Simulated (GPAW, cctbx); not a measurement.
# C under hydrostatic strain (PBE): the 111 structure factor

Question: how do the X-ray and electron structure factors of 111 follow the lattice constant, and does the bonding part keep its size?

C (Fd-3m, 8 atoms in the cube) is run at 7 fixed lattice constants; settings at the smallest: PBE, 600 eV, 11×11×11 k-points, Fermi–Dirac width 0.02 eV. All densities: GPAW, PBE, all-electron density rebuilt from PAW, static atoms, no spin–orbit coupling; “free” means superposed spherical PBE atoms. F and V are absolute values.

```csv
a (Å),d (Å),F free (e),F crystal (e),ΔF (e),V free (V),V crystal (V),Δρ at the bond midpoint (e/Å³)
3.4301,1.9804,16.59,18.21,+1.62,7.730,7.008,+0.51
3.4837,2.0113,16.82,18.37,+1.55,7.510,6.831,+0.49
3.5301,2.0381,17.02,18.50,+1.49,7.326,6.682,+0.47
3.5730,2.0629,17.20,18.63,+1.43,7.160,6.548,+0.45
3.6659,2.1165,17.59,18.90,+1.31,6.817,6.269,+0.42
3.7159,2.1454,17.79,19.04,+1.25,6.640,6.125,+0.40
```

**Problem.** Fit |V(111)| of the crystal against a and predict it at a = 3.6194 Å.

Take x = a − 3.6. Least squares by hand for |V| = A + B·x, n = 6: Σx = -0.20130, Σy = 39.4630, Σx² = 0.065782, Σxy = -1.5060. B = (nΣxy − ΣxΣy)/(nΣx² − (Σx)²) = -3.0828, A = (Σy − BΣx)/n = 6.4737. Residuals: +0.010, -0.001, -0.007, -0.009, -0.002, +0.009 V.

At x = 0.0194 the line gives 6.414 V.

A parabola through the same points has an x² coefficient of +0.9096 (r.m.s. residual 0.000, against 0.007 for the line) and gives 6.407 V.

The withheld run gives 6.407 V: the line misses by +0.007 and the parabola by 0.000 V, on a range of 0.883 V across the series. Its full row: a (Å) 3.6194, d (Å) 2.0897, F free (e) 17.39, F crystal (e) 18.76, ΔF (e) +1.37, V free (V) 6.986, V crystal (V) 6.407, Δρ at the bond midpoint (e/Å³) +0.44.

|V| falls by 0.110 V, or 1.7 %, for each per cent of expansion. The bonding part ΔF goes from +1.62 e at the smallest cell to +1.25 e at the largest, so it shrinks as the cell expands. In V it is worth -9.3 to -7.8 %.

Wall times in the study that this comes from, which may hold more runs than are used here (C), on shared hosts:

| program | run | level | atoms | k-mesh | cutoff | hardware | runs | wall time |
| --- | --- | --- | --- | --- | --- | --- | --- | --- |
| GPAW | SCF and density | PBE | 2 | 11×11×11 | 600 eV | 4 MPI ranks of Arm Neoverse V2 | 6 | 3.4 to 4.1 s each |
| cctbx | structure factors | – | – | – | – | 1 thread of Arm Neoverse V2 | 7 | 0.23 to 0.29 s each |
| GPAW | SCF and density | PBE | 2 | 10×10×10 | 600 eV | 4 MPI ranks of Arm Neoverse V2 | 1 | 4.3 s |

Each time is that of one step. Some steps read the files of earlier runs, which need not all be listed here.

[Logs are printed without paths, hosts, clocks, repeated set-up lines and the standing remarks that a program may print on its own settings, such as how far it seeks lower states.]
